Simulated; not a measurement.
## The H-BN-H chair monolayer under a gate

Wanted: Fermi level and gate voltage of the H-BN-H chair monolayer as it is charged.

Calculated with an electronic-structure code; plane-wave DFT, LDA, built-in PAW.

### Step 1. Starting point

The cell holds 4 atoms: 2 H, 1 N and 1 B. Its edges and angles: a = 2.557 Å, b = 2.557 Å, c = 20.687 Å, α = 90.0°, β = 90.0°, γ = 120.0°. Vacuum lies along c.

### Step 2. Relaxing the slab

The starting cell is a guess, so the in-plane lattice and the atoms are relaxed first, with the slab cut off from its images along the normal. The program lengthens the vector along the normal by itself, so c and the volume that it reports differ from the typed ones.

input.yaml reads:

```yaml
crystal:
  lattice:
    - [2.5575, 0.0, 0.0]
    - [-1.27875, 2.2148599702, 0.0]
    - [0.0, 0.0, 20.6866666667]
  atoms:
    - { symbol: H, position: [0.6666666667, 0.3333333333, 0.4350628424] }
    - { symbol: "N", position: [0.6666666667, 0.3333333333, 0.4843699646] }
    - { symbol: B, position: [0.3333333333, 0.6666666667, 0.5093457944] }
    - { symbol: H, position: [0.3333333333, 0.6666666667, 0.5649371576] }
  periodic: [true, true, false]
kpoints:
  mp_grid: { grid: [12, 12, 1] }
hamiltonian:
  xc: lda
scf:
  occupations: { method: fermi_dirac, width: 0.05 }
  convergence: { dr2_threshold: 1.0e-09 }
relax:
  f_tol: 0.004
  max_steps: 90
  cell: {}
output:
  write_potential: true
  write_density: true
  volumetric_format: npy
```

On the command line:

```
> dft run input.yaml --threads 4 --pin off --max-ram 6144MiB --backend cpu --events-out ev --progress --plain --runs-dir out
```

Numbers of over 12 decimals in the logs are rounded to 6 here.

Log:

```text
Warning: crystal.periodic: the lattice vector that does not repeat stood 0.000° off the slab's normal, 20.687 Å along it as the deck builds it. The run solves the slab on a vector along the normal, 29.173 Å long, with every atom where it was (on the deck's vector they left 18.00 Å outside them, and the widest stretch free of ions among them is 1.15 Å). A fractional position that the run reports is one of the run's ce [...]
Warning: relax.cell: scf.convergence.dr2_threshold = 1e-9 eV is looser than the 2.4852205314e-10 eV advised for a relaxation that steers and ends on the stress (1e-10 eV for each atom of the cell: 4, times the square of relax.cell.stress_2d_tol = 0.05 N/m over 12.7 Å (the atoms' height at the walk's start and 5 Å past either face), 3.941e-2 GPa, over a crystal's default 0.05). What an SCF threshold leaves in a stress goes as its square root, and in the free energy as the threshold itself, and one threshold admits the most on a small cell: [figures from the program's tests cut] Set scf.convergence.dr2_threshold to 2.4852205314e-10 eV or tighter. [rest of the remark cut]
crystal.periodic: the lattice vector that does not repeat stood 0.000° off the slab's normal, 20.687 Å along it as the deck builds it. The run solves the slab on a vector along the normal, 29.173 Å long, with every atom where it was (on the deck's vector they left 18.00 Å outside them, and the widest stretch free of ions among them is 1.15 Å). A fractional position that the run reports is one of the run's cell, which [...]
Engine: dft, aarch64-unknown-linux-gnu
Pseudopotentials: kind: paw
Pseudopotential: H, paw, valence charge 1, recommended cutoff 420 eV (normal), H.paw
Pseudopotential: N, paw, valence charge 5, recommended cutoff 420 eV (normal), N.paw
Pseudopotential: B, paw, valence charge 3, recommended cutoff 420 eV (normal), B.paw
Functional definition: SPW92
  exchange = slater_x
  correlation = pw_c
Crystal: 4 atoms, lattice volume = 165.252 Å³
Basis set: ecut = 420 eV, 3331 PW (Γ)
Bands: 9, of which v1, the nominal top of the filled ones, is band 5 counted from 1 (4 counted from 0)
Symmetry: 6 space group operations
Space group: P3m1 (ITA 156), of the structure as read, at distance tolerance 5.5e-5 Å
k-points: 19 of 144 (time reversal used)
Non-local potential: H, projectors of the file, l = 0: 2, l = 1: 1
Non-local potential: N, projectors of the file, l = 0: 2, l = 1: 2, l = 2: 1
Non-local potential: B, projectors of the file, l = 0: 2, l = 1: 2, l = 2: 1
PAW form: soft (Blöchl's): semilocal exchange-correlation on the pseudo side does not see the compensation charge
PAW frozen core: N, regenerated for the run's functional, and the local potential with it (the file was generated under x = pbe(κ = 0.804, μ = 0.219515), c = pbe(β = 0.066725))
PAW frozen core: B, regenerated for the run's functional, and the local potential with it (the file was generated under x = pbe(κ = 0.804, μ = 0.219515), c = pbe(β = 0.066725))
PAW one-centre angular grid: H, 110 points (default); XC on 64 Gauss nodes
PAW one-centre angular grid: N, 110 points (default); XC on 64 Gauss nodes
PAW one-centre angular grid: B, 110 points (default); XC on 64 Gauss nodes
Initial density: superposition of atomic densities (neutral atoms: chi_scale 0, normalization atom), corrected by the library's trained network
Initial wavefunctions: pseudopotential atomic-orbital guess
Functional: x = slater, c = lda
SCF iter   1: F=—  HF=-557.154418 eV  |F-HF|=—  |Δ(HF+E_count)|=         —  Δρ=5.62e-3  dr2=3.99e-2  ethr=1.77e-3  ⟨swp⟩=8.4  Hψ=1733  notcnv=0
preconditioner: auto → none  [insulator: Δε(μ)=2.724 eV  Ē_g=14.182 eV  σ=0.050 eV  W_gap=1.00  n_scr=14 (ndim 8)  ℏωp=9.1 eV  f_vac=0.784  D(μ)=0.00/eV (n_scr^D=0)  ε∞_Penn≈1.4]
SCF iter   2: F=—  HF=-557.149563 eV  |F-HF|=—  |Δ(HF+E_count)|=   4.85e-3  Δρ=2.25e-3  dr2=1.18e-2  ethr=3.99e-4  ⟨swp⟩=2.5  Hψ=489  notcnv=0
SCF iter   3: F=—  HF=-557.148977 eV  |F-HF|=—  |Δ(HF+E_count)|=   5.86e-4  Δρ=1.53e-3  dr2=5.88e-3  ethr=1.18e-4  ⟨swp⟩=4.0  Hψ=469  notcnv=0
SCF iter   4: F=—  HF=-557.148422 eV  |F-HF|=—  |Δ(HF+E_count)|=   5.55e-4  Δρ=2.88e-4  dr2=4.04e-4  ethr=5.88e-5  ⟨swp⟩=2.7  Hψ=349  notcnv=0
SCF iter   5: F=—  HF=-557.148442 eV  |F-HF|=—  |Δ(HF+E_count)|=   2.01e-5  Δρ=1.01e-4  dr2=1.56e-5  ethr=4.04e-6  ⟨swp⟩=2.9  Hψ=391  notcnv=0
SCF iter   6: F=—  HF=-557.148456 eV  |F-HF|=—  |Δ(HF+E_count)|=   1.40e-5  Δρ=1.71e-5  dr2=5.24e-7  ethr=1.56e-7  ⟨swp⟩=3.0  Hψ=359  notcnv=0
SCF iter   7: F=—  HF=-557.148456 eV  |F-HF|=—  |Δ(HF+E_count)|=   1.84e-7  Δρ=6.08e-6  dr2=2.48e-8  ethr=5.24e-9  ⟨swp⟩=3.1  Hψ=287  notcnv=0
SCF iter   8: F=—  HF=-557.148456 eV  |F-HF|=—  |Δ(HF+E_count)|=   9.84e-9  Δρ=1.14e-6  dr2=1.54e-9  ethr=2.48e-10  ⟨swp⟩=2.6  Hψ=284  notcnv=0
SCF iter   9: F=-557.148456 eV  HF=-557.148456 eV  |F-HF|=7.08e-11  |Δ(HF+E_count)|=   1.39e-9  Δρ=1.13e-7  dr2=1.05e-11  ethr=1.00e-11  ⟨swp⟩=9.9  Hψ=1010  notcnv=0
SCF 1 converged in 9 iterations: F = -557.148456 eV  dr2 = 1.05e-11
  greatest PAW one-centre occupation: 0.788 electrons in one spin orbital (limit 2), on the N atom at site 1 (counted from 0), in its partial waves of l = 0
relax step   1: F+E_penalty+E_count = -557.14845624 eV  Δ(F+E_penalty+E_count) = +0.000e0 eV  max|allowed force component| = 1.521e0 eV/Å  Δτ_max = 0.0000 Å  P = -0.750 N/m  Ω = 165.252 Å³  fix = [c, alpha, beta]  reactions: c -0.000 N/m  (9 SCF iters, accepted)
Crystal: 4 atoms, lattice volume = 164.846 Å³
Basis set: ecut = 420 eV, 3295 PW (Γ)
Initial density: handed on by an earlier stage of this run
Initial wavefunctions: those handed on with the density
iter 1 solved again at ethr=6.44e-5 eV; its pass at ethr=3.10e-3 eV (dr2=6.44e-3 eV) is discarded
SCF iter   1: F=—  HF=-557.188461 eV  |F-HF|=—  |Δ(HF+E_count)|=         —  Δρ=2.52e-3  dr2=6.30e-3  ethr=6.44e-5  ⟨swp⟩=2.2  Hψ=1697  notcnv=0
preconditioner: auto → none  [insulator: Δε(μ)=2.791 eV  Ē_g=14.025 eV  σ=0.050 eV  W_gap=1.00  n_scr=14 (ndim 8)  ℏωp=9.1 eV  f_vac=0.806  D(μ)=0.00/eV (n_scr^D=0)  ε∞_Penn≈1.4]
SCF iter   2: F=—  HF=-557.186684 eV  |F-HF|=—  |Δ(HF+E_count)|=   1.78e-3  Δρ=8.71e-4  dr2=1.12e-3  ethr=6.30e-5  ⟨swp⟩=2.7  Hψ=301  notcnv=0
SCF iter   3: F=—  HF=-557.186610 eV  |F-HF|=—  |Δ(HF+E_count)|=   7.43e-5  Δρ=5.34e-4  dr2=9.13e-4  ethr=1.12e-5  ⟨swp⟩=2.8  Hψ=313  notcnv=0
SCF iter   4: F=—  HF=-557.186432 eV  |F-HF|=—  |Δ(HF+E_count)|=   1.78e-4  Δρ=1.62e-4  dr2=4.12e-5  ethr=9.13e-6  ⟨swp⟩=2.5  Hψ=258  notcnv=0
[...]
Crystal: 4 atoms, lattice volume = 164.575 Å³
Basis set: ecut = 420 eV, 3283 PW (Γ)
iter 1 solved again at ethr=1.12e-5 eV; its pass at ethr=3.10e-3 eV (dr2=1.12e-3 eV) is discarded
SCF iter   1: F=—  HF=-557.192752 eV  |F-HF|=—  |Δ(HF+E_count)|=         —  Δρ=1.12e-3  dr2=1.15e-3  ethr=1.12e-5  ⟨swp⟩=2.7  Hψ=1666  notcnv=0
preconditioner: auto → none  [insulator: Δε(μ)=2.847 eV  Ē_g=14.059 eV  σ=0.050 eV  W_gap=1.00  n_scr=14 (ndim 8)  ℏωp=9.2 eV  f_vac=0.805  D(μ)=0.00/eV (n_scr^D=0)  ε∞_Penn≈1.4]
SCF iter   2: F=—  HF=-557.192407 eV  |F-HF|=—  |Δ(HF+E_count)|=   3.45e-4  Δρ=4.25e-4  dr2=1.38e-4  ethr=1.12e-5  ⟨swp⟩=2.5  Hψ=211  notcnv=0
SCF iter   3: F=—  HF=-557.192385 eV  |F-HF|=—  |Δ(HF+E_count)|=   2.12e-5  Δρ=1.44e-4  dr2=4.19e-5  ethr=1.38e-6  ⟨swp⟩=2.8  Hψ=297  notcnv=0
SCF iter   4: F=—  HF=-557.192380 eV  |F-HF|=—  |Δ(HF+E_count)|=   5.58e-6  Δρ=4.73e-5  dr2=1.45e-5  ethr=4.19e-7  ⟨swp⟩=2.4  Hψ=279  notcnv=0
SCF iter   5: F=—  HF=-557.192376 eV  |F-HF|=—  |Δ(HF+E_count)|=   3.51e-6  Δρ=2.35e-5  dr2=4.51e-7  ethr=1.45e-7  ⟨swp⟩=2.8  Hψ=246  notcnv=0
SCF iter   6: F=—  HF=-557.192378 eV  |F-HF|=—  |Δ(HF+E_count)|=   2.30e-6  Δρ=7.31e-6  dr2=6.86e-8  ethr=4.51e-9  ⟨swp⟩=2.8  Hψ=301  notcnv=0
SCF iter   7: F=—  HF=-557.192378 eV  |F-HF|=—  |Δ(HF+E_count)|=   1.04e-8  Δρ=1.67e-6  dr2=1.98e-9  ethr=6.86e-10  ⟨swp⟩=2.7  Hψ=301  notcnv=0
SCF iter   8: F=-557.192378 eV  HF=-557.192378 eV  |F-HF|=9.89e-12  |Δ(HF+E_count)|=  2.77e-10  Δρ=3.98e-7  dr2=7.54e-11  ethr=1.00e-11  ⟨swp⟩=9.9  Hψ=1026  notcnv=0
SCF 3 converged in 8 iterations: F = -557.192378 eV  dr2 = 7.54e-11
relax step   3: F+E_penalty+E_count = -557.19237846 eV  Δ(F+E_penalty+E_count) = -5.949e-3 eV  max|allowed force component| = 6.422e-2 eV/Å  Δτ_max = 0.0113 Å  P = -0.173 N/m  Ω = 164.575 Å³  energy of the carried Pulay correction = +5.393e-4 eV  fix = [c, alpha, beta]  reactions: c -0.000 N/m  (8 SCF iters, accepted)
[...]
relax step   4: F+E_penalty+E_count = -557.19264906 eV  Δ(F+E_penalty+E_count) = -2.706e-4 eV  max|allowed force component| = 5.169e-3 eV/Å  Δτ_max = 0.0015 Å  P = -0.019 N/m  Ω = 164.371 Å³  energy of the carried Pulay correction = +7.017e-4 eV  fix = [c, alpha, beta]  reactions: c -0.000 N/m  (6 SCF iters, accepted)
[...]
relax step   5: F+E_penalty+E_count = -557.19266777 eV  Δ(F+E_penalty+E_count) = -1.871e-5 eV  max|allowed force component| = 7.516e-4 eV/Å  Δτ_max = 0.0001 Å  P = -0.000 N/m  Ω = 164.349 Å³  energy of the carried Pulay correction = +7.195e-4 eV  fix = [c, alpha, beta]  reactions: c -0.000 N/m  (5 SCF iters, accepted)
Initial wavefunctions: pseudopotential atomic-orbital guess (no wavefunctions were taken with the density)
iter 1 solved again at ethr=1.85e-7 eV; its pass at ethr=3.10e-3 eV (dr2=1.85e-5 eV) is discarded
SCF iter   1: F=—  HF=-557.191986 eV  |F-HF|=—  |Δ(HF+E_count)|=         —  Δρ=1.74e-5  dr2=6.64e-8  ethr=1.85e-7  ⟨swp⟩=4.9  Hψ=2473  notcnv=0
preconditioner: auto → none  [insulator: Δε(μ)=2.863 eV  Ē_g=14.097 eV  σ=0.050 eV  W_gap=1.00  n_scr=14 (ndim 8)  ℏωp=9.2 eV  f_vac=0.805  D(μ)=0.00/eV (n_scr^D=0)  ε∞_Penn≈1.4]
SCF iter   2: F=—  HF=-557.191988 eV  |F-HF|=—  |Δ(HF+E_count)|=   1.89e-6  Δρ=8.46e-6  dr2=1.75e-8  ethr=6.64e-10  ⟨swp⟩=2.8  Hψ=306  notcnv=0
SCF iter   3: F=—  HF=-557.191988 eV  |F-HF|=—  |Δ(HF+E_count)|=   1.11e-8  Δρ=3.01e-6  dr2=6.44e-9  ethr=1.75e-10  ⟨swp⟩=2.4  Hψ=275  notcnv=0
SCF iter   4: F=—  HF=-557.191988 eV  |F-HF|=—  |Δ(HF+E_count)|=  4.04e-10  Δρ=4.13e-7  dr2=1.04e-9  ethr=6.44e-11  ⟨swp⟩=2.4  Hψ=286  notcnv=0
SCF iter   5: F=-557.191988 eV  HF=-557.191988 eV  |F-HF|=4.21e-12  |Δ(HF+E_count)|=  2.06e-10  Δρ=2.22e-7  dr2=3.06e-11  ethr=1.00e-11  ⟨swp⟩=12.3  Hψ=1308  notcnv=0
SCF 6 converged in 5 iterations: F = -557.191988 eV  dr2 = 3.06e-11
relax step   6: F+E_penalty+E_count = -557.19198832 eV  Δ(F+E_penalty+E_count) = +6.795e-4 eV  max|allowed force component| = 8.737e-4 eV/Å  Δτ_max = 0.0000 Å  P = -0.026 N/m  Ω = 164.349 Å³  fix = [c, alpha, beta]  reactions: c -0.000 N/m  stress off target by 2.61e-2 N/m on what of the cell is left free  SCF on the basis re-selected at this cell (its energy is not comparable with the rows above)  (5 SCF iters)
basis re-selected at this cell: Δ(F+E_penalty+E_count) = +6.795e-4 eV, ΔP = -0.026 N/m vs the last step (what re-selecting the basis moved, of the pressure what is left beyond the Pulay correction that the steps carried, after the strain that the cell walked since its last selection, with what the two solves' SCF thresholds leave and, on support functions, any second-order correction that the steps lacked; it is no m [...]
WARN: The output density's exchange-correlation potential varies sharply where the density is thin. Do not read a vacuum level from v_tot or v_xc, or from such a field of the output density. On a cell that repeats whose density bears no net charge and no dipole along the vacuum's axis use v_es (v_loc + v_h of the components); under efield.dipole_correction with no amplitude use v_es + v_field, which holds any externa [...]
SCF converged after 5 iterations
Free energy (F): -557.191988 eV
Harris-Foulkes:  -557.191988 eV  (|F-HF|=4.21e-12)
Internal energy: -557.191988 eV  (E = F + TS)
E sigma→0 (E₀):  -557.191988 eV
Fermi energy:    -4.765543 eV
--- Per-component energies (eV) ---
  E_band       = -123.648372
  E_kinetic    = 211.682629
  E_local      = -10576.447569  (includes V_loc(G=0)·N_el)
  E_nonlocal   = 62.335463
  E_hartree    = 5170.791138
  E_xc         = -109.346290
  E_vxc        = -137.447418  (∫ρ·V_xc dr)
  E_paw        = -192.450696  (= ΣΔE_a)
  E_vpaw       = -25.351315  (= ΣTr[D̂ρ^β])
  E_aug_tail   = -0.002428  (compensation charges beyond the density's cutoff)
  E_ewald      = 4876.119888
  E_core_change = 0.125878  (= ΣΔE_core)
  E_smearing   = -0.000000  (= −TS)
  E_closure    = -0.000000  (closes the sum)
  Σ components = -557.191988   (vs F -557.191988, Δ=0.00e0)
--- Forces (eV/Å), atoms counted from 1 ---
  atom   1  H      0.00000000     0.00000000    -0.00092523
  atom   2  N      0.00000000     0.00000000     0.00049686
  atom   3  B      0.00000000     0.00000000     0.00036714
  atom   4  H     -0.00000000    -0.00000000    -0.00014471
  max |Σ_I F_I| component: 2.06e-4 eV/Å
--- 2D stress c σ (N/m, compression-positive) ---
       -0.026113       0.000000      -0.000000
       -0.000000      -0.026113      -0.000000
       -0.000000      -0.000000      -0.000000
  P = ½ c Tr σ = -0.0261 N/m
--- Band table (eV; the first three rows and the last of 19) ---
  k-point 0: bands = ["-23.8186", "-14.5945", "-7.8778", "-6.2149", "-6.2149", "-3.3522 (-3.3522°)", "-1.9665", "-1.0399", "0.3310"]
  k-point 1: bands = ["-23.6844", "-14.4649", "-7.7742", "-6.8384", "-6.4353", "-3.1858 (-3.1858°)", "-1.7581", "-0.8371", "0.5348"]
  k-point 2: bands = ["-23.2908", "-14.0914", "-8.3976", "-7.4447", "-6.9787", "-2.6974 (-2.6974°)", "-1.1331", "-0.2298", "1.1434"]
  k-point 18: bands = ["-20.3400", "-12.7872", "-12.4505", "-11.2875", "-6.3663", "2.4525", "3.3546", "4.6068", "5.8913"]
  ° read free of the cell's end (the report's vacuum.weakly_bound_levels)
--- Relaxed structure (5 steps of the walk, 5 accepted, 1 SCFs on fresh bases) ---
  F+E_penalty+E_count = -557.19198832 eV   max|allowed force component| = 8.737e-4 eV/Å   (the final SCF, on the basis selected at the relaxed cell)
  cell:  # Å, volume = 164.3490 Å³
    - [2.550499, 0, 0]
    - [-1.275249, 2.208797, 0]
    - [0, 0, 29.173333]
  atoms:
    - { symbol: H, position: [0.666667, 0.333333, 0.307728] }
    - { symbol: N, position: [0.666667, 0.333333, 0.343357] }
    - { symbol: B, position: [0.333333, 0.666667, 0.360684] }
    - { symbol: H, position: [0.333333, 0.666667, 0.401964] }
```

The job ended after 6.7 s (4 threads of Arm Neoverse V1, shared host; peak memory 0.42 GiB).

Relaxation path:

```tsv
step	energy less that of the first step (eV)	largest force component (eV/Å)	volume (Å³)
1	0.0000	1.5207	165.25
2	-0.0380	0.5806	164.85
3	-0.0439	0.0642	164.57
4	-0.0442	0.0052	164.37
5	-0.0442	0.0008	164.35
6*	-0.0435	0.0009	164.35
```

Relaxation steps marked * repeat the geometry before them on a plane-wave basis chosen anew for their cell, so energy and pressure can jump there.

The run keeps the 6 symmetry operations that it works with, so distortions that break them were not tested.

```tsv
cell as run	before	after	change
a (Å)	2.557	2.550	-0.3 %
b (Å)	2.557	2.550	-0.3 %
```

The atoms that moved most (Å, along periodic axes as changes of fractional coordinates times the final cell, across vacuum about the mean position):

```tsv
atom	dx	dy	dz	length
H4	0.000	0.000	0.040	0.040
H1	0.000	0.000	-0.023	0.023
B3	0.000	0.000	-0.014	0.014
```

Final coordinates:

```xyz
4
Lattice="2.5505 0.0000 0.0000 -1.2752 2.2088 0.0000 0.0000 0.0000 29.1733" Properties=species:S:1:pos:R:3
H     1.2752    0.7363    8.9775
N     1.2752    0.7363   10.0169
B     0.0000    1.4725   10.5224
H     0.0000    1.4725   11.7266
```

This step gave:

```
gap on the k-mesh : 2.863 eV
```

The lattice constant a goes from 2.557 to 2.550 Å.

[end of part 1 of 3]

[Logs are printed without paths, hosts, clocks, repeated set-up lines and the standing remarks that a program may print on its own settings, such as how far it seeks lower states.]

[Hosts, paths, dates, database ids (printed as entryN), source tags and the programs' standing remarks are cut or masked in the printed files.]

[Maps of the electrostatic potential energy from the program leave out the sawtooth potential of an applied field or a dipole correction, so their vacuum need not be flat; planar profiles and work functions include it.]
